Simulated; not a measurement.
# Static equation of state of graphene/graphane periodic stack (74 atoms)

The cell holds 74 atoms: 50 C and 24 H. Cell: a = 8.818 Å, b = 8.818 Å, c = 8.733 Å, α = 90.0°, β = 90.0°, γ = 120.0°. It derives from C and CH. The starting structure: 13 cells of graphene (a = 2.46 Å, strained -0.40 %) and 12 cells of graphane (a = 2.54 Å, +0.40 %) on one hexagonal cell, twist 16.10 deg; facing planes 2.82, 2.84 Å apart; periodic along z; displaced by a Gaussian of 0.01 Å. Regions: layer 1, 26 atoms (26 C); layer 2, 48 atoms (24 C and 24 H).

Calculated with an electronic-structure code: Kohn-Sham DFT, PBEsol, PAW (set soft_2), plane waves; cutoff 420 eV, k-mesh 3×3×2, fermi-dirac smearing of 0.05 eV. Cell and atoms were relaxed first, to V0 = 7.9475 Å³ an atom at a residual P0 = 0.005 GPa. The cell was then scaled evenly, and the atoms were relaxed at each volume.

| volume (Å³/atom) | pressure (GPa) |
| --- | --- |
| 7.1527 | 22.56 |
| 7.4706 | ? |
| 7.7090 | 5.759 |
| 8.1859 | -4.999 |
| 8.4243 | -9.363 |

Task: Fit the third-order Birch–Murnaghan equation to the rows given and interpolate to the withheld row.

**Working.**

Take the Eulerian strain f = ½[(V0/V)^(2/3) − 1] and the normalised pressure F = (P − P0) / [3f(1 + 2f)^(5/2)]. The third-order Birch–Murnaghan equation is then the line F = B0 + (3/2)B0(B′ − 4) f, so u = f and v = F.

```
      u = f  v = F (GPa)
  0.0363827      173.378
  0.0102572      177.727
-0.00975675      179.587
 -0.0190506      180.636
```

With n = 4: mean u = 0.00445814, mean v = 177.832, Σ(u − ū)² = 0.0018075, Σ(u − ū)(v − v̄) = -0.23368. Slope b = -0.23368 / 0.0018075 = -129.28; intercept a = v̄ − b ū = 178.41.

So B0 = a = 178 GPa and B′ = 4 + 2b/(3a) = 3.52. At the withheld volume f = 0.02106, F = a + b f = 175.7 GPa, and P = P0 + 3f(1 + 2f)^(5/2) F.

Prediction at 7.4706: 12.31 GPa. The run gave 12.37 GPa, so the fit is low by 0.064 GPa (0.52 % of the value).

Among the rows given, the largest miss of the fit is at 7.1527, by 0.043 GPa (0.13 % of the range of the table).

Limits: Static cells at zero temperature; the cell shape is held, so in this stack of layers B0 follows the stiffness within the layers and can be several times the hydrostatic modulus. The program notes that the SCF threshold of these relaxations is loose for the stress. The functional has no dispersion term, which matters for the binding between molecules or layers.

Measured cost of this study's runs, whether or not they are used above (PBEsol, H12C25, 74 atoms, k-mesh 3×3×2, cutoff 420 eV), all on 8 threads of Arm Neoverse V1, shared host:

| run | runs | wall time |
| --- | --- | --- |
| SCF and DOS | 1 | 42 s |
| relaxation of atoms | 5 | 78 s to 1.8 min each |

[Logs are printed without paths, hosts, clocks, repeated set-up lines and the standing remarks that a program may print on its own settings, such as how far it seeks lower states.]

[Hosts, paths, dates, database ids (printed as entryN), source tags and the programs' standing remarks are cut or masked in the printed files.]
